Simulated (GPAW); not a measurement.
# Ge K-edge XANES of Fe3Ge (Fm-3m)

What does one-electron theory with a core hole give for the Ge K edge of Fe3Ge (Fm-3m)?

Program: GPAW 26.7.0. Level of theory: X-ray absorption from dipole matrix elements to empty bands, plane-wave PAW LDA. Results are calculated unless marked as measured.

This is a report of a sequence of runs, with most program output left out.

## Step 1: Starting point

It takes space group Fm-3m (No. 225, cubic). Conventional cell: a = 5.751 Å, b = 5.751 Å, c = 5.751 Å, α = 90.00°, β = 90.00°, γ = 90.00°. Nearest to Ge lie 8 Fe at 2.49 Å. Nearest to Fe lie 4 Ge at 2.49 Å and 4 Fe at 2.49 Å. Nearest to Fe lie 8 Fe at 2.49 Å. Farther neighbours are not listed.

## Step 2: The field without a hole

A plain self-consistent run shows whether there is a gap and which moments survive; both decide the set-up of the core-hole run.

The input, scf.py:

```python
import numpy as np
from ase import Atoms
from ase.parallel import parprint, paropen
from gpaw import GPAW, PW, FermiDirac, Mixer, MixerDif, setup_paths
from gpaw.test import gen
setup_paths.insert(0, '.')
gen('Ge', name='nch1s', xcname='LDA', corehole=(1, 0, 0), write_xml=True)
from gpaw.mpi import world
world.barrier()

atoms = Atoms('GeFe3',
    cell=[[0, 2.87558543, 2.87558543],
     [2.87558543, 0, 2.87558543],
     [2.87558543, 2.87558543, 0]],
    scaled_positions=[[0, 0, 0],
     [0.75, 0.75, 0.75],
     [0.25, 0.25, 0.25],
     [0.5, 0.5, 0.5]],
    magmoms=[0.0, 4.0, 4.0, 4.0],
    pbc=True)
atoms.calc = calc = GPAW(legacy_gpaw=True, mode=PW(430, force_complex_dtype=True), xc='LDA', setups={0: 'nch1s'},
    kpts={'size': (8, 8, 8), 'gamma': True}, occupations=FermiDirac(0.05),
    charge=0, mixer=MixerDif(0.05, 8, 50), maxiter=150,
    convergence={'density': 0.0001, 'eigenstates': 1e-6}, txt='scf.txt')
energy = atoms.get_potential_energy() + calc.get_reference_energy()
ef = calc.get_fermi_level()
out = dict(energy=energy, fermi=ef, forces=atoms.get_forces().tolist(), magmoms=atoms.get_magnetic_moments().tolist())
parprint(f'all-electron energy {energy:.4f} eV, Fermi level {ef:.4f} eV')
ev = np.array([[calc.get_eigenvalues(k, s) for k in range(len(calc.get_ibz_k_points()))] for s in range(calc.get_number_of_spins())])
out['homo'], out['lumo'], out['counts'] = ev[ev < ef].max(), ev[ev > ef].min(), sorted(set((ev < ef).sum((0, 2)).tolist()))
out['filled'] = (ev[:, 0] < ef).sum(1).tolist()
import json
with paropen('out.json', 'w') as f:
    json.dump(out, f)
```

Launch:

```console
$ OMP_NUM_THREADS=1 mpirun -n 4 gpaw python scf.py
```

Wall time 56 s (4 MPI ranks of Arm Neoverse N1, shared host); peak memory 0.24 GiB; 3.7 min of CPU time.

The mesh shows no gap, so the system is treated as a metal and the core electron is put at the Fermi level (neutral cell).

Site moments (μB): -0.03, 1.35, 1.35, 2.51.

## Step 3: Spectrum without a core hole, 

Without a hole the spectrum is the empty density of states of the right symmetry on the absorber, weighted by matrix elements. It needs only the small cell and serves as the baseline. The data set with a hole of occupation 0 only carries the core orbital.

The input, xas.py:

```python
import numpy as np
from ase import Atoms
from ase.parallel import parprint, paropen
from gpaw import GPAW, PW, FermiDirac, Mixer, MixerDif, setup_paths
from gpaw.test import gen
setup_paths.insert(0, '.')
gen('Ge', name='nch1s', xcname='LDA', corehole=(1, 0, 0), write_xml=True)
from gpaw.mpi import world
world.barrier()

atoms = Atoms('GeFe3',
    cell=[[0, 2.87558543, 2.87558543],
     [2.87558543, 0, 2.87558543],
     [2.87558543, 2.87558543, 0]],
    scaled_positions=[[0, 0, 0],
     [0.75, 0.75, 0.75],
     [0.25, 0.25, 0.25],
     [0.5, 0.5, 0.5]],
    magmoms=[0.0, 4.0, 4.0, 4.0],
    pbc=True)
atoms.calc = calc = GPAW(legacy_gpaw=True, mode=PW(430, force_complex_dtype=True), xc='LDA', setups={0: 'nch1s'},
    kpts={'size': (10, 10, 10), 'gamma': True}, occupations=FermiDirac(0.1),
    charge=0, mixer=MixerDif(0.05, 8, 50), maxiter=150,
    convergence={'density': 0.0001, 'eigenstates': 1e-6}, txt='scf.txt')
energy = atoms.get_potential_energy() + calc.get_reference_energy()
ef = calc.get_fermi_level()
out = dict(energy=energy, fermi=ef, forces=atoms.get_forces().tolist(), magmoms=atoms.get_magnetic_moments().tolist())
parprint(f'all-electron energy {energy:.4f} eV, Fermi level {ef:.4f} eV')
ev = np.array([[calc.get_eigenvalues(k, s) for k in range(len(calc.get_ibz_k_points()))] for s in range(calc.get_number_of_spins())])
out['homo'], out['lumo'], out['counts'] = ev[ev < ef].max(), ev[ev > ef].min(), sorted(set((ev < ef).sum((0, 2)).tolist()))
out['filled'] = (ev[:, 0] < ef).sum(1).tolist()

from ase.units import Ha
from gpaw.xas import dipole_matrix_elements
nb = int(calc.get_number_of_electrons() / 2) + 47
top = nb
nscf = calc.fixed_density(kpts={'size': (5, 5, 5), 'gamma': True},
    convergence={'eigenstates': 1.0}, txt='nscf.txt')
nscf.diagonalize_full_hamiltonian(nbands=nb)
cell = atoms.cell.array
ops = [cell.T @ U.T @ np.linalg.inv(cell.T) for U in nscf.wfs.kd.symmetry.op_scc]
E = np.arange(-25, 34, 0.1)
fwhm = np.interp(E, [4, 25], [1.96, 3.5])
Y, X, zero, highest = 0, 0, 1e9, 1e9
for spin in range(nscf.get_number_of_spins()):
    wfs = nscf.wfs
    mine = wfs.bd.get_slice()  # this rank's bands
    A = dipole_matrix_elements(wfs.setups[0])
    eps = np.zeros((wfs.kd.nibzkpts, nb))
    d = np.zeros((3, A.shape[1], wfs.kd.nibzkpts, nb), complex)
    for kpt in wfs.kpt_u:
        if kpt.s == spin and 0 in kpt.P_ani:
            eps[kpt.k, mine] = kpt.eps_n * Ha
            d[:, :, kpt.k, mine] = (kpt.weight * wfs.nspins / 2) ** 0.5 * np.inner(A, kpt.P_ani[0])
    world.sum(eps)
    world.sum(d)
    T = np.einsum('amkn,bmkn->abkn', d, d.conj()).real
    T = sum(np.einsum('ai,ijkn,bj->abkn', R, T, R) for R in ops) / len(ops)
    empty = eps > ef
    zero, highest = min(zero, eps[empty].min()), min(highest, eps[:, top - 1].min())
    lines = [(eps, T, empty)] if spin == 0 else lines + [(eps, T, empty)]
for eps, T, empty in lines:
    f = np.einsum('aakn->akn', T).reshape(3, -1)
    x = eps.ravel() - zero
    w = np.interp(x, E, fwhm) / 2.35482
    g = np.exp(-0.5 * ((E[:, None] - x) / w) ** 2) / (w * (2 * np.pi) ** 0.5)
    Y = Y + (f * empty.ravel()) @ g.T
    X = X + (f * ~empty.ravel()) @ g.T
out.update(E=E.round(2).tolist(), xas=Y.tolist(), xes=X.tolist(), zero=zero, valid=highest - zero, nk=len(eps), nb=nb)
for i in range(0, len(E), 10):
    parprint(f'{E[i]:7.2f}', *(f'{v:10.3e}' for v in Y[:, i]))
import json
with paropen('out.json', 'w') as f:
    json.dump(out, f)
```

Launch:

```console
$ OMP_NUM_THREADS=1 mpirun -n 4 gpaw python xas.py
```

Wall time 2.3 min (4 MPI ranks); peak memory 0.23 GiB.

The run ended with an error.

The program stopped, so this step gives no result.

## Step 4: Reference energy of the supercell

The photon energy needs a difference of total energies, so the cell and mesh of the coming hole run are first run without a hole.

Changes to scf.py since step 2:

```diff
@@ -10,14 +10,34 @@
 
-atoms = Atoms('GeFe3',
-    cell=[[0, 2.87558543, 2.87558543],
-     [2.87558543, 0, 2.87558543],
-     [2.87558543, 2.87558543, 0]],
+atoms = Atoms('Ge6Fe18',
+    cell=[[5.75117086, -2.87558543, -2.87558543],
+     [-2.87558543, 5.75117086, -2.87558543],
+     [2.87558543, 5.75117086, 2.87558543]],
     scaled_positions=[[0, 0, 0],
-     [0.75, 0.75, 0.75],
-     [0.25, 0.25, 0.25],
-     [0.5, 0.5, 0.5]],
-    magmoms=[0.0, 4.0, 4.0, 4.0],
+     [0.33333333, 0.16666667, 0.5],
+     [0.66666667, 0.33333333, 0],
+     [0.33333333, 0.66666667, 0],
+     [0.66666667, 0.83333333, 0.5],
+     [0, 0.5, 0.5],
+     [0, 0.625, 0.125],
+     [0.33333333, 0.79166667, 0.625],
+     [0.66666667, 0.95833333, 0.125],
+     [0.33333333, 0.29166667, 0.125],
+     [0.66666667, 0.45833333, 0.625],
+     [0, 0.125, 0.625],
+     [0, 0.875, 0.375],
+     [0.33333333, 0.04166667, 0.875],
+     [0.66666667, 0.20833333, 0.375],
+     [0.33333333, 0.54166667, 0.375],
+     [0.66666667, 0.70833333, 0.875],
+     [0, 0.375, 0.875],
+     [0, 0.75, 0.75],
+     [0.33333333, 0.91666667, 0.25],
+     [0.66666667, 0.08333333, 0.75],
+     [0.33333333, 0.41666667, 0.75],
+     [0.66666667, 0.58333333, 0.25],
+     [0, 0.25, 0.25]],
+    magmoms=[0.0, 0.0, 0.0, 0.0, 0.0, 0.0, 4.0, 4.0, 4.0, 4.0, 4.0, 4.0, 4.0, 4.0, 4.0, 4.0, 4.0, 4.0, 4.0, 4.0, 4.0, 4.0, 4.0, 4.0],
     pbc=True)
 atoms.calc = calc = GPAW(legacy_gpaw=True, mode=PW(430, force_complex_dtype=True), xc='LDA', setups={0: 'nch1s'},
-    kpts={'size': (8, 8, 8), 'gamma': True}, occupations=FermiDirac(0.05),
+    kpts={'size': (3, 3, 3), 'gamma': True}, occupations=FermiDirac(0.1),
     charge=0, mixer=MixerDif(0.05, 8, 50), maxiter=150,
```

Launch:

```console
$ OMP_NUM_THREADS=1 mpirun -n 4 gpaw python scf.py
```

It took 15 min on 4 MPI ranks; peak memory 0.54 GiB; 60 min of CPU time.

Reference energy: -964364.968 eV with the cores included.

## Step 5: Spectrum with XCH, Ge atom 1

The holes are 7.0 Å apart. In GPAW the data set carries the hole's charge, so charge=0 means a charged cell and charge=-1 a neutral one. The excited electron is kept in the cell, where it fills the lowest empty states and screens the hole. After the field has converged, empty bands are computed with the density fixed and the dipole matrix elements are summed.

The absorber has 8 Fe at 2.49 Å and 6 Fe at 2.88 Å (cube and octahedron, as in bcc, site symmetry m-3m).

Changes to xas.py since step 3:

```diff
@@ -6,3 +6,3 @@
 setup_paths.insert(0, '.')
-gen('Ge', name='nch1s', xcname='LDA', corehole=(1, 0, 0), write_xml=True)
+gen('Ge', name='fch1s', xcname='LDA', corehole=(1, 0, 1), write_xml=True)
 from gpaw.mpi import world
@@ -10,15 +10,35 @@
 
-atoms = Atoms('GeFe3',
-    cell=[[0, 2.87558543, 2.87558543],
-     [2.87558543, 0, 2.87558543],
-     [2.87558543, 2.87558543, 0]],
+atoms = Atoms('Ge6Fe18',
+    cell=[[5.75117086, -2.87558543, -2.87558543],
+     [-2.87558543, 5.75117086, -2.87558543],
+     [2.87558543, 5.75117086, 2.87558543]],
     scaled_positions=[[0, 0, 0],
-     [0.75, 0.75, 0.75],
-     [0.25, 0.25, 0.25],
-     [0.5, 0.5, 0.5]],
-    magmoms=[0.0, 4.0, 4.0, 4.0],
+     [0.33333333, 0.16666667, 0.5],
+     [0.66666667, 0.33333333, 0],
+     [0.33333333, 0.66666667, 0],
+     [0.66666667, 0.83333333, 0.5],
+     [0, 0.5, 0.5],
+     [0, 0.625, 0.125],
+     [0.33333333, 0.79166667, 0.625],
+     [0.66666667, 0.95833333, 0.125],
+     [0.33333333, 0.29166667, 0.125],
+     [0.66666667, 0.45833333, 0.625],
+     [0, 0.125, 0.625],
+     [0, 0.875, 0.375],
+     [0.33333333, 0.04166667, 0.875],
+     [0.66666667, 0.20833333, 0.375],
+     [0.33333333, 0.54166667, 0.375],
+     [0.66666667, 0.70833333, 0.875],
+     [0, 0.375, 0.875],
+     [0, 0.75, 0.75],
+     [0.33333333, 0.91666667, 0.25],
+     [0.66666667, 0.08333333, 0.75],
+     [0.33333333, 0.41666667, 0.75],
+     [0.66666667, 0.58333333, 0.25],
+     [0, 0.25, 0.25]],
+    magmoms=[0.0, 0.0, 0.0, 0.0, 0.0, 0.0, 4.0, 4.0, 4.0, 4.0, 4.0, 4.0, 4.0, 4.0, 4.0, 4.0, 4.0, 4.0, 4.0, 4.0, 4.0, 4.0, 4.0, 4.0],
     pbc=True)
-atoms.calc = calc = GPAW(legacy_gpaw=True, mode=PW(430, force_complex_dtype=True), xc='LDA', setups={0: 'nch1s'},
-    kpts={'size': (10, 10, 10), 'gamma': True}, occupations=FermiDirac(0.1),
-    charge=0, mixer=MixerDif(0.05, 8, 50), maxiter=150,
+atoms.calc = calc = GPAW(legacy_gpaw=True, mode=PW(430, force_complex_dtype=True), xc='LDA', setups={0: 'fch1s'},
+    kpts={'size': (3, 3, 3), 'gamma': True}, occupations=FermiDirac(0.1),
+    charge=-1, mixer=MixerDif(0.05, 8, 50), maxiter=150,
     convergence={'density': 0.0001, 'eigenstates': 1e-6}, txt='scf.txt')
@@ -34,10 +54,9 @@
 from gpaw.xas import dipole_matrix_elements
-nb = int(calc.get_number_of_electrons() / 2) + 47
-top = nb
-nscf = calc.fixed_density(kpts={'size': (5, 5, 5), 'gamma': True},
-    convergence={'eigenstates': 1.0}, txt='nscf.txt')
-nscf.diagonalize_full_hamiltonian(nbands=nb)
+nb = int(calc.get_number_of_electrons() / 2) + 262
+top, nb = nb, nb + 8 + nb // 12
+nscf = calc.fixed_density(kpts={'size': (3, 3, 3), 'gamma': True}, nbands=nb,
+    convergence={'bands': top, 'eigenstates': 5e-3}, maxiter=60, txt='nscf.txt')
 cell = atoms.cell.array
 ops = [cell.T @ U.T @ np.linalg.inv(cell.T) for U in nscf.wfs.kd.symmetry.op_scc]
-E = np.arange(-25, 34, 0.1)
+E = np.arange(-6, 34, 0.1)
 fwhm = np.interp(E, [4, 25], [1.96, 3.5])
```

Launch:

```console
$ OMP_NUM_THREADS=1 mpirun -n 4 gpaw python xas.py
```

Run time: 29 min. Hardware: 4 MPI ranks; peak memory 0.81 GiB; 1.9 h of CPU time.

The Ge K spectrum, Ge atom 1, excited-electron core hole (neutral cell) (energy from the lowest empty level; intensity scaled to a mean of 1 over the first 20 eV):

```csv
E (eV),intensity
-2.00,0.01
-1.25,0.05
-0.50,0.20
0.25,0.49
1.00,0.77
1.75,0.91
2.50,0.94
3.25,0.98
4.00,1.05
4.75,1.23
5.50,1.55
6.25,1.76
7.00,1.77
7.75,1.65
8.50,1.44
9.25,1.22
10.00,1.09
10.75,0.99
11.50,0.84
12.25,0.71
13.00,0.70
13.75,0.75
14.50,0.79
15.25,0.82
16.00,0.84
16.75,0.81
17.50,0.74
18.25,0.67
19.00,0.63
19.75,0.60
20.50,0.59
21.25,0.61
22.00,0.65
22.75,0.70
23.50,0.75
24.25,0.80
25.00,0.84
25.75,0.88
26.50,0.88
27.25,0.87
28.00,0.84
28.75,0.82
29.50,0.83
30.25,0.87
31.00,0.95
31.75,1.03
```

Main maxima below 30 eV (height): 6.6 eV (1.79), 16.0 eV (0.84) and 26.4 eV (0.88). A K edge sees empty p states on the absorber.

The energy difference (zero at 11084 eV) isn't read as a photon energy: for so heavy an absorber the terms left out (the hole's spin, the functional's error) amount to tens of eV or more.

## Step 6: Spectrum with FCH, Ge atom 1

The holes are 7.0 Å apart. In GPAW the data set carries the hole's charge, so charge=0 means a charged cell and charge=-1 a neutral one. The excited electron is left out and a uniform background balances the charge. After the field has converged, empty bands are computed with the density fixed and the dipole matrix elements are summed.

Changed against the first core-hole run: core hole to FCH.

Changes to xas.py since step 5:

```diff
@@ -42,3 +42,3 @@
     kpts={'size': (3, 3, 3), 'gamma': True}, occupations=FermiDirac(0.1),
-    charge=-1, mixer=MixerDif(0.05, 8, 50), maxiter=150,
+    charge=0, mixer=MixerDif(0.05, 8, 50), maxiter=150,
     convergence={'density': 0.0001, 'eigenstates': 1e-6}, txt='scf.txt')
```

Wall time 26 min (4 MPI ranks); peak memory 0.05 GiB.

The run was cut off at its time limit.

The time allowed ran out, so this step gives no result.

## Step 7: Cell without a hole, the energy reference

The cell and mesh change for the next run, so it gets a reference energy of its own.

The input, scf.py:

```python
import numpy as np
from ase import Atoms
from ase.parallel import parprint, paropen
from gpaw import GPAW, PW, FermiDirac, Mixer, MixerDif, setup_paths
from gpaw.test import gen
setup_paths.insert(0, '.')
gen('Ge', name='nch1s', xcname='LDA', corehole=(1, 0, 0), write_xml=True)
from gpaw.mpi import world
world.barrier()

atoms = Atoms('GeFe3',
    cell=[[0, 2.87558543, 2.87558543],
     [2.87558543, 0, 2.87558543],
     [2.87558543, 2.87558543, 0]],
    scaled_positions=[[0, 0, 0],
     [0.75, 0.75, 0.75],
     [0.25, 0.25, 0.25],
     [0.5, 0.5, 0.5]],
    magmoms=[0.0, 4.0, 4.0, 4.0],
    pbc=True)
atoms.calc = calc = GPAW(legacy_gpaw=True, mode=PW(430, force_complex_dtype=True), xc='LDA', setups={0: 'nch1s'},
    kpts={'size': (5, 5, 5), 'gamma': True}, occupations=FermiDirac(0.1),
    charge=0, mixer=MixerDif(0.05, 8, 50), maxiter=150,
    convergence={'density': 0.0001, 'eigenstates': 1e-6}, txt='scf.txt')
energy = atoms.get_potential_energy() + calc.get_reference_energy()
ef = calc.get_fermi_level()
out = dict(energy=energy, fermi=ef, forces=atoms.get_forces().tolist(), magmoms=atoms.get_magnetic_moments().tolist())
parprint(f'all-electron energy {energy:.4f} eV, Fermi level {ef:.4f} eV')
ev = np.array([[calc.get_eigenvalues(k, s) for k in range(len(calc.get_ibz_k_points()))] for s in range(calc.get_number_of_spins())])
out['homo'], out['lumo'], out['counts'] = ev[ev < ef].max(), ev[ev > ef].min(), sorted(set((ev < ef).sum((0, 2)).tolist()))
out['filled'] = (ev[:, 0] < ef).sum(1).tolist()
import json
with paropen('out.json', 'w') as f:
    json.dump(out, f)
```

Launch:

```console
$ OMP_NUM_THREADS=1 mpirun -n 4 gpaw python scf.py
```

It took 20 s on 4 MPI ranks; peak memory 0.19 GiB; 79 s of CPU time.

## Step 8: Spectrum with XCH, Ge atom 1

A smaller cell brings the holes closer; here they are 4.1 Å apart.

Changed against the first core-hole run: supercell atoms from 24 to 4; the field's mesh follows (3×3×3 to 5×5×5).

Changes to xas.py since step 6:

```diff
@@ -10,35 +10,15 @@
 
-atoms = Atoms('Ge6Fe18',
-    cell=[[5.75117086, -2.87558543, -2.87558543],
-     [-2.87558543, 5.75117086, -2.87558543],
-     [2.87558543, 5.75117086, 2.87558543]],
+atoms = Atoms('GeFe3',
+    cell=[[0, 2.87558543, 2.87558543],
+     [2.87558543, 0, 2.87558543],
+     [2.87558543, 2.87558543, 0]],
     scaled_positions=[[0, 0, 0],
-     [0.33333333, 0.16666667, 0.5],
-     [0.66666667, 0.33333333, 0],
-     [0.33333333, 0.66666667, 0],
-     [0.66666667, 0.83333333, 0.5],
-     [0, 0.5, 0.5],
-     [0, 0.625, 0.125],
-     [0.33333333, 0.79166667, 0.625],
-     [0.66666667, 0.95833333, 0.125],
-     [0.33333333, 0.29166667, 0.125],
-     [0.66666667, 0.45833333, 0.625],
-     [0, 0.125, 0.625],
-     [0, 0.875, 0.375],
-     [0.33333333, 0.04166667, 0.875],
-     [0.66666667, 0.20833333, 0.375],
-     [0.33333333, 0.54166667, 0.375],
-     [0.66666667, 0.70833333, 0.875],
-     [0, 0.375, 0.875],
-     [0, 0.75, 0.75],
-     [0.33333333, 0.91666667, 0.25],
-     [0.66666667, 0.08333333, 0.75],
-     [0.33333333, 0.41666667, 0.75],
-     [0.66666667, 0.58333333, 0.25],
-     [0, 0.25, 0.25]],
-    magmoms=[0.0, 0.0, 0.0, 0.0, 0.0, 0.0, 4.0, 4.0, 4.0, 4.0, 4.0, 4.0, 4.0, 4.0, 4.0, 4.0, 4.0, 4.0, 4.0, 4.0, 4.0, 4.0, 4.0, 4.0],
+     [0.75, 0.75, 0.75],
+     [0.25, 0.25, 0.25],
+     [0.5, 0.5, 0.5]],
+    magmoms=[0.0, 4.0, 4.0, 4.0],
     pbc=True)
 atoms.calc = calc = GPAW(legacy_gpaw=True, mode=PW(430, force_complex_dtype=True), xc='LDA', setups={0: 'fch1s'},
-    kpts={'size': (3, 3, 3), 'gamma': True}, occupations=FermiDirac(0.1),
-    charge=0, mixer=MixerDif(0.05, 8, 50), maxiter=150,
+    kpts={'size': (5, 5, 5), 'gamma': True}, occupations=FermiDirac(0.1),
+    charge=-1, mixer=MixerDif(0.05, 8, 50), maxiter=150,
     convergence={'density': 0.0001, 'eigenstates': 1e-6}, txt='scf.txt')
@@ -54,6 +34,7 @@
 from gpaw.xas import dipole_matrix_elements
-nb = int(calc.get_number_of_electrons() / 2) + 262
-top, nb = nb, nb + 8 + nb // 12
-nscf = calc.fixed_density(kpts={'size': (3, 3, 3), 'gamma': True}, nbands=nb,
-    convergence={'bands': top, 'eigenstates': 5e-3}, maxiter=60, txt='nscf.txt')
+nb = int(calc.get_number_of_electrons() / 2) + 47
+top = nb
+nscf = calc.fixed_density(kpts={'size': (5, 5, 5), 'gamma': True},
+    convergence={'eigenstates': 1.0}, txt='nscf.txt')
+nscf.diagonalize_full_hamiltonian(nbands=nb)
 cell = atoms.cell.array
```

Launch:

```console
$ OMP_NUM_THREADS=1 mpirun -n 4 gpaw python xas.py
```

Run time: 42 s. Hardware: 4 MPI ranks; peak memory 0.19 GiB.

The run ended with an error.

The program stopped, so this step gives no result.

(Part 1 of 2 ends here.)

[Logs are printed without paths, hosts, clocks, repeated set-up lines and the standing remarks that a program may print on its own settings, such as how far it seeks lower states.]

[Hosts, paths, dates, database ids (printed as entryN), source tags and the programs' standing remarks are cut or masked in the printed files.]

[Lists of maxima count a maximum above −3 eV only where it reaches 4 % of the highest in the window and stands out from its surroundings by 2 % of it (1.5 % where it reaches 55 %); shoulders and weaker maxima are passed over, and of the rest the first, up to two pre-edge ones and the few strongest are named.]
